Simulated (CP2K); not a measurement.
**Near-edge X-ray absorption of acrylic acid by TDDFT**

Aim: the absorption lines of gas-phase acrylic acid (C K edge), atom by atom, and how they depend on functional, basis and the core-level correction.

Main program and level: CP2K 2026.2; linear-response TDDFT with core-valence separation, all-electron GAPW.

Most raw output is cut from this account.

## 1. Set-up

Bond lengths: C1–C2 1.339 Å, C2–C3 1.469 Å, C3–O4 1.342 Å, C3–O5 1.215 Å, C1–H6 1.087 Å, C1–H7 1.085 Å, C2–H8 1.083 Å, O4–H9 0.980 Å. Angles: C1–C2–C3 120.6°, C1–C2–H8 121.8°, C3–C2–H8 117.6°, C2–C1–H6 121.6°, C2–C1–H7 120.8°, H6–C1–H7 117.6°, C2–C3–O4 110.0°, C2–C3–O5 127.6°, O4–C3–O5 122.4°, C3–O4–H9 103.6°.

## 2. Geometry

The start structure is a rough guess, built from the bonding pattern.

run.inp

```
&GLOBAL
  PROJECT mol
  RUN_TYPE GEO_OPT
  PRINT_LEVEL LOW
  PREFERRED_DIAG_LIBRARY SCALAPACK
&END GLOBAL
&MOTION
  &GEO_OPT
    OPTIMIZER BFGS
    MAX_ITER 60
    MAX_FORCE 6.0E-4
    MAX_DR 6.0E-3
    RMS_DR 3.0E-3
  &END GEO_OPT
&END MOTION
&FORCE_EVAL
  &DFT
    BASIS_SET_FILE_NAME BASIS_MOLOPT_UZH
    POTENTIAL_FILE_NAME POTENTIAL_UZH
    CHARGE 0
    &MGRID
      CUTOFF 320
      REL_CUTOFF 40
    &END MGRID
    &SCF
      EPS_SCF 1.0E-6
      MAX_SCF 60
    &END SCF
    &XC
      &XC_FUNCTIONAL PBE
      &END XC_FUNCTIONAL
    &END XC
  &END DFT
  &SUBSYS
    &CELL
      ABC 13 13 13
      PERIODIC XYZ
    &END CELL
    &TOPOLOGY
      &CENTER_COORDINATES
      &END CENTER_COORDINATES
    &END TOPOLOGY
    &COORD
      C    -1.552600   -0.200000   -0.225100
      C    -0.446500    0.369000    0.269700
      C     0.882400   -0.150800   -0.079500
      O     1.834100    0.573100    0.530000
      O     1.144100   -1.090400   -0.804800
      H    -1.502300   -1.055500   -0.893700
      H    -2.535200    0.181600    0.031000
      H    -0.492300    1.221300    0.936100
      H     2.668400    0.151800    0.236300
    &END COORD
    &KIND C
      BASIS_SET TZV2P-MOLOPT-PBE-GTH-q4
      POTENTIAL GTH-PBE-q4
    &END KIND
    &KIND O
      BASIS_SET TZV2P-MOLOPT-PBE-GTH-q6
      POTENTIAL GTH-PBE-q6
    &END KIND
    &KIND H
      BASIS_SET TZV2P-MOLOPT-PBE-GTH-q1
      POTENTIAL GTH-PBE-q1
    &END KIND
  &END SUBSYS
&END FORCE_EVAL
```

Command:

```console
$ OMP_NUM_THREADS=2 cp2k.psmp -i run.inp -o run.out
```

The job ended after 2.6 min (2 threads of Arm Neoverse V2, shared host; peak memory 1.2 GiB).

The optimisation converged. Bond lengths (Å): C1–C2 1.338, C2–C3 1.483, C3–O4 1.380, C3–O5 1.223, C–H 1.089, O–H 0.980.

## 3. C K edge, PBEh(45%), aug-cc-pVDZ

One atom of each bonding pattern is excited: C1 (bonded to C and 2 H), C2 (bonded to 2 C and H) and C3 (bonded to C and 2 O).

run.inp

```
&GLOBAL
  PROJECT mol
  RUN_TYPE ENERGY
  PRINT_LEVEL LOW
  PREFERRED_DIAG_LIBRARY SCALAPACK
&END GLOBAL
&FORCE_EVAL
  &DFT
    BASIS_SET_FILE_NAME EMSL_BASIS_SETS
    POTENTIAL_FILE_NAME POTENTIAL
    AUTO_BASIS RI_XAS MEDIUM
    CHARGE 0
    &MGRID
      CUTOFF 300
      REL_CUTOFF 50
      NGRIDS 5
    &END MGRID
    &QS
      METHOD GAPW
    &END QS
    &POISSON
      PERIODIC NONE
      PSOLVER WAVELET
    &END POISSON
    &SCF
      SCF_GUESS ATOMIC
      EPS_SCF 1.0E-07
      MAX_SCF 60
    &END SCF
    &XC
      &XC_FUNCTIONAL
        &HYB_GGA_XC_PBEH
          _BETA 0.45
        &END HYB_GGA_XC_PBEH
      &END XC_FUNCTIONAL
      &HF
        FRACTION 0.45
        &MEMORY
          MAX_MEMORY 3600
        &END MEMORY
      &END HF
    &END XC
    &XAS_TDP
      &DONOR_STATES
        DEFINE_EXCITED BY_INDEX
        ATOM_LIST 1 2 3
        STATE_TYPES 1s 1s 1s
        N_SEARCH 5
        LOCALIZE
      &END DONOR_STATES
      TAMM_DANCOFF T
      N_EXCITED 30
      GRID C 150 200
      &KERNEL
        RI_REGION 3
        &XC_FUNCTIONAL
          &HYB_GGA_XC_PBEH
            _BETA 0.45
          &END HYB_GGA_XC_PBEH
        &END XC_FUNCTIONAL
        &EXACT_EXCHANGE
          FRACTION 0.45
        &END EXACT_EXCHANGE
      &END KERNEL
    &END XAS_TDP
    &LOCALIZE
    &END LOCALIZE
  &END DFT
  &SUBSYS
    &CELL
      ABC 14 14 14
      PERIODIC NONE
    &END CELL
    &TOPOLOGY
      &CENTER_COORDINATES
      &END CENTER_COORDINATES
    &END TOPOLOGY
    &COORD
      C    -1.568679   -0.209317   -0.238532
      C    -0.465844    0.359558    0.262311
      C     0.883619   -0.153822   -0.074509
      O     1.861190    0.595978    0.546803
      O     1.143836   -1.106103   -0.797281
      H    -1.493175   -1.067479   -0.907001
      H    -2.560062    0.169531    0.006970
      H    -0.510884    1.218955    0.930957
      H     2.710000    0.192698    0.270281
    &END COORD
    &KIND C
      BASIS_SET aug-cc-pVDZ
      POTENTIAL ALL
    &END KIND
    &KIND O
      BASIS_SET aug-cc-pVDZ
      POTENTIAL ALL
    &END KIND
    &KIND H
      BASIS_SET aug-cc-pVDZ
      POTENTIAL ALL
    &END KIND
  &END SUBSYS
&END FORCE_EVAL
```

Wall time 64 s (2 threads); peak memory 1.8 GiB.

151 basis functions. The leading line of an atom is its first one with 35 % of the strongest within 2.5 eV of its lowest line over the strength cut. The first lines with a strength over 0.0015, states within 0.01 eV together:

| atom | energy (eV) | states | strength, one atom |
| --- | --- | --- | --- |
| C1 (bonded to C and 2 H) | 280.21 | 1 | 0.0543 |
|  | 284.76 | 1 | 0.0086 |
|  | 285.44 | 1 | 0.0167 |
|  | 286.41 | 1 | 0.0072 |
|  | 286.52 | 1 | 0.0029 |
|  | 287.09 | 1 | 0.0043 |
|  | 287.21 | 1 | 0.0015 |
| C2 (bonded to 2 C and H) | 280.76 | 1 | 0.0362 |
|  | 284.75 | 1 | 0.0108 |
|  | 284.91 | 1 | 0.0213 |
|  | 285.51 | 1 | 0.0066 |
|  | 285.75 | 1 | 0.0019 |
|  | 286.47 | 1 | 0.0018 |
|  | 286.97 | 1 | 0.0071 |
| C3 (bonded to C and 2 O) | 283.25 | 1 | 0.0658 |
|  | 288.01 | 1 | 0.0181 |
|  | 288.15 | 1 | 0.0027 |
|  | 288.88 | 1 | 0.0020 |
|  | 289.75 | 1 | 0.0039 |
|  | 290.12 | 1 | 0.0222 |
|  | 290.86 | 1 | 0.0095 |

On this uncorrected scale the thresholds (GW2X ionisation energy less its shift, from the run below) lie at C1 286.8, C2 286.7 and C3 290.0 eV; lines above them are discretised continuum.

Broadened with Gaussians of full width 0.5 eV, alike atoms added (oscillator strength per eV; rows of zeros left out):

| E (eV) | sum | C1 | C2 | C3 |
| --- | --- | --- | --- | --- |
| 279.75 | 0.009 | 0.009 | 0.000 | 0.000 |
| 280.00 | 0.061 | 0.061 | 0.000 | 0.000 |
| 280.25 | 0.104 | 0.100 | 0.004 | 0.000 |
| 280.50 | 0.073 | 0.042 | 0.032 | 0.000 |
| 280.75 | 0.072 | 0.004 | 0.068 | 0.000 |
| 281.00 | 0.036 | 0.000 | 0.036 | 0.000 |
| 281.25 | 0.005 | 0.000 | 0.005 | 0.000 |
| 282.75 | 0.008 | 0.000 | 0.000 | 0.008 |
| 283.00 | 0.062 | 0.000 | 0.000 | 0.062 |
| 283.25 | 0.123 | 0.000 | 0.000 | 0.123 |
| 283.50 | 0.062 | 0.000 | 0.000 | 0.062 |
| 283.75 | 0.008 | 0.000 | 0.000 | 0.008 |
| 284.25 | 0.003 | 0.001 | 0.002 | 0.000 |
| 284.50 | 0.024 | 0.008 | 0.016 | 0.000 |
| 284.75 | 0.067 | 0.016 | 0.051 | 0.000 |
| 285.00 | 0.059 | 0.012 | 0.047 | 0.000 |
| 285.25 | 0.040 | 0.022 | 0.018 | 0.000 |
| 285.50 | 0.046 | 0.030 | 0.015 | 0.000 |
| 285.75 | 0.023 | 0.012 | 0.010 | 0.000 |
| 286.00 | 0.008 | 0.005 | 0.003 | 0.000 |
| 286.25 | 0.016 | 0.014 | 0.002 | 0.000 |
| 286.50 | 0.025 | 0.021 | 0.005 | 0.000 |
| 286.75 | 0.021 | 0.011 | 0.010 | 0.000 |
| 287.00 | 0.030 | 0.012 | 0.018 | 0.000 |
| 287.25 | 0.039 | 0.020 | 0.018 | 0.000 |
| 287.50 | 0.037 | 0.021 | 0.014 | 0.002 |
| 287.75 | 0.046 | 0.012 | 0.017 | 0.017 |
| 288.00 | 0.069 | 0.009 | 0.022 | 0.038 |
| 288.25 | 0.048 | 0.013 | 0.012 | 0.022 |
| 288.50 | 0.022 | 0.009 | 0.009 | 0.004 |
| 288.75 | 0.017 | 0.006 | 0.008 | 0.003 |
| 289.00 | 0.019 | 0.009 | 0.007 | 0.004 |
| 289.25 | 0.019 | 0.006 | 0.010 | 0.003 |
| 289.50 | 0.020 | 0.004 | 0.010 | 0.006 |
| 289.75 | 0.029 | 0.005 | 0.006 | 0.017 |
| 290.00 | 0.053 | 0.004 | 0.009 | 0.040 |
| 290.25 | 0.050 | 0.006 | 0.008 | 0.036 |
| 290.50 | 0.023 | 0.004 | 0.005 | 0.014 |
| 290.75 | 0.023 | 0.001 | 0.005 | 0.017 |
| 291.00 | 0.021 | 0.001 | 0.004 | 0.016 |
| 291.25 | 0.028 | 0.002 | 0.011 | 0.015 |
| 291.50 | 0.056 | 0.011 | 0.017 | 0.028 |
| 291.75 | 0.048 | 0.016 | 0.010 | 0.022 |
| 292.00 | 0.041 | 0.008 | 0.009 | 0.024 |
| 292.25 | 0.062 | 0.007 | 0.013 | 0.042 |
| 292.50 | 0.055 | 0.008 | 0.019 | 0.028 |

## 4. GW2X correction, C K edge

Changed: GW2X switched on. The orbitals of the earlier run with this functional and basis are copied in, so most of the SCF is skipped.

Changes to run.inp since step 3:

```diff
@@ -25,3 +25,3 @@
     &SCF
-      SCF_GUESS ATOMIC
+      SCF_GUESS RESTART
       EPS_SCF 1.0E-07
@@ -64,2 +64,4 @@
       &END KERNEL
+      &GW2X
+      &END GW2X
     &END XAS_TDP
```

It took 21 s on 2 threads; peak memory 1.8 GiB.

The closing ENERGY line (-265.679 Ha) differs from the SCF total energy (-266.915 Ha); it is printed after the GW2X step and isn't used here.

Against PBEh(45%) in aug-cc-pVDZ, the leading lines move by +6.23 eV (C1, to 286.44), +6.11 eV (C2, to 286.87) and +6.76 eV (C3, to 290.01).

| atom | GW2X shift (eV) | core ionisation energy (eV) | leading line (eV) | term value (eV) |
| --- | --- | --- | --- | --- |
| C1 | 6.22 | 293.06 | 286.44 | 6.62 |
| C2 | 6.10 | 292.84 | 286.87 | 5.97 |
| C3 | 6.76 | 296.79 | 290.01 | 6.78 |

## 5. Another functional, C K edge

Changed: functional from PBEh(45%) to PBE.

Changes to run.inp since step 3:

```diff
@@ -31,12 +31,5 @@
       &XC_FUNCTIONAL
-        &HYB_GGA_XC_PBEH
-          _BETA 0.45
-        &END HYB_GGA_XC_PBEH
+        &PBE
+        &END PBE
       &END XC_FUNCTIONAL
-      &HF
-        FRACTION 0.45
-        &MEMORY
-          MAX_MEMORY 3600
-        &END MEMORY
-      &END HF
     &END XC
@@ -56,9 +49,5 @@
         &XC_FUNCTIONAL
-          &HYB_GGA_XC_PBEH
-            _BETA 0.45
-          &END HYB_GGA_XC_PBEH
+          &PBE
+          &END PBE
         &END XC_FUNCTIONAL
-        &EXACT_EXCHANGE
-          FRACTION 0.45
-        &END EXACT_EXCHANGE
       &END KERNEL
```

The job ended after 63 s (2 threads; peak memory 1.4 GiB).

Against PBEh(45%) in aug-cc-pVDZ, the leading lines move by -12.66 eV (C1, to 267.55), -13.27 eV (C2, to 267.49) and -12.93 eV (C3, to 270.32); the strength of C1's goes from 0.0543 to 0.0256. The next line of C1 over the strength cut lies 2.37 eV higher, against 4.55.

## 6. Another basis, C K edge

Changed: basis from aug-cc-pVDZ to pc-1.

Changes to run.inp since step 3:

```diff
@@ -89,3 +89,3 @@
     &KIND C
-      BASIS_SET aug-cc-pVDZ
+      BASIS_SET pc-1
       POTENTIAL ALL
@@ -93,3 +93,3 @@
     &KIND O
-      BASIS_SET aug-cc-pVDZ
+      BASIS_SET pc-1
       POTENTIAL ALL
@@ -97,3 +97,3 @@
     &KIND H
-      BASIS_SET aug-cc-pVDZ
+      BASIS_SET pc-1
       POTENTIAL ALL
```

The job ended after 40 s (2 threads; peak memory 1.5 GiB).

Against PBEh(45%) in aug-cc-pVDZ, the leading lines move by -0.33 eV (C1, to 279.88), -0.35 eV (C2, to 280.41) and -0.25 eV (C3, to 283.00); the strength of C1's goes from 0.0543 to 0.0577. The next line of C1 over the strength cut lies 5.34 eV higher, against 4.55.

| atom | energy (eV) | states | strength, one atom |
| --- | --- | --- | --- |
| C1 (bonded to C and 2 H) | 279.88 | 1 | 0.0577 |
|  | 285.22 | 1 | 0.0201 |
|  | 285.89 | 1 | 0.0260 |
|  | 286.53 | 1 | 0.0023 |
| C2 (bonded to 2 C and H) | 280.41 | 1 | 0.0390 |
|  | 284.73 | 1 | 0.0231 |
|  | 285.11 | 1 | 0.0241 |
|  | 286.46 | 1 | 0.0086 |
| C3 (bonded to C and 2 O) | 283.00 | 1 | 0.0714 |
|  | 287.82 | 1 | 0.0207 |
|  | 288.92 | 1 | 0.0090 |
|  | 289.82 | 1 | 0.0087 |

## 7. A changed run, C K edge

In this try the input is made faulty on purpose, to show what that does.

Changes to run.inp since step 3:

```diff
@@ -13,3 +13,3 @@
     &MGRID
-      CUTOFF 300
+      CUTOFF 60
       REL_CUTOFF 50
```

Run time: 27 s. Hardware: 2 threads; peak memory 0.94 GiB; 48 s of CPU time.

The input has a fault: the plane-wave cutoff is far too low. Against PBEh(45%) in aug-cc-pVDZ, the leading lines move by -5.28 eV (C1, to 274.93), -2.76 eV (C2, to 278.00) and +1.36 eV (C3, to 284.61). The next line of C1 over the strength cut lies 4.34 eV higher, against 4.55.

| atom | energy (eV) | states | strength, one atom |
| --- | --- | --- | --- |
| C1 (bonded to C and 2 H) | 274.93 | 1 | 0.0539 |
|  | 279.27 | 1 | 0.0079 |
|  | 279.93 | 1 | 0.0178 |
|  | 280.94 | 1 | 0.0076 |
| C2 (bonded to 2 C and H) | 278.00 | 1 | 0.0361 |
|  | 281.81 | 1 | 0.0106 |
|  | 282.02 | 1 | 0.0213 |
|  | 282.48 | 1 | 0.0059 |
| C3 (bonded to C and 2 O) | 284.61 | 1 | 0.0656 |
|  | 289.23 | 1 | 0.0050 |
|  | 289.31 | 1 | 0.0163 |
|  | 290.03 | 1 | 0.0022 |

## 8. The C K edge level by level

| level | exact exchange (%) | C1 (eV) | C2 (eV) | C3 (eV) |
| --- | --- | --- | --- | --- |
| PBE | 0 | 267.55 | 267.49 | 270.32 |
| PBEh(45%) | 45 | 280.21 | 280.76 | 283.25 |
| PBEh(45%) + GW2X | 45 | 286.44 | 286.87 | 290.01 |

Leading lines.

## 9. What came out

```yaml
c_1s_ionisation_energy_pbeh_45_gw2x: C1 293.06, C2 292.84 and C3 296.79 eV
c_k_edge_leading_lines_pbeh_45_gw2x: C1 286.44 eV, C2 286.87 eV and C3 290.01 eV
```

**Reading.** At the C K edge the leading line of C1 moves from 267.6 eV (PBE) to 280.2 eV (PBEh(45%)); with GW2X it lies at 286.4 eV (PBEh(45%)). At PBEh(45%) + GW2X the leading lines run from C1 (bonded to C and 2 H) to C3 (bonded to C and 2 O) over 3.57 eV. Lines are vertical, at one geometry, with no vibrational structure. GW2X ionisation energies and lines can be off by 1 to 2 eV either way, and a good line position may hide errors that cancel. These values hold no scalar relativity, about 0.1 eV for C 1s. Rydberg lines, and the discretised continuum above threshold, depend on the basis and the box.

[Logs are printed without paths, hosts, clocks, repeated set-up lines and the standing remarks that a program may print on its own settings, such as how far it seeks lower states.]

[Hosts, paths, dates, database ids (printed as entryN), source tags and the programs' standing remarks are cut or masked in the printed files.]
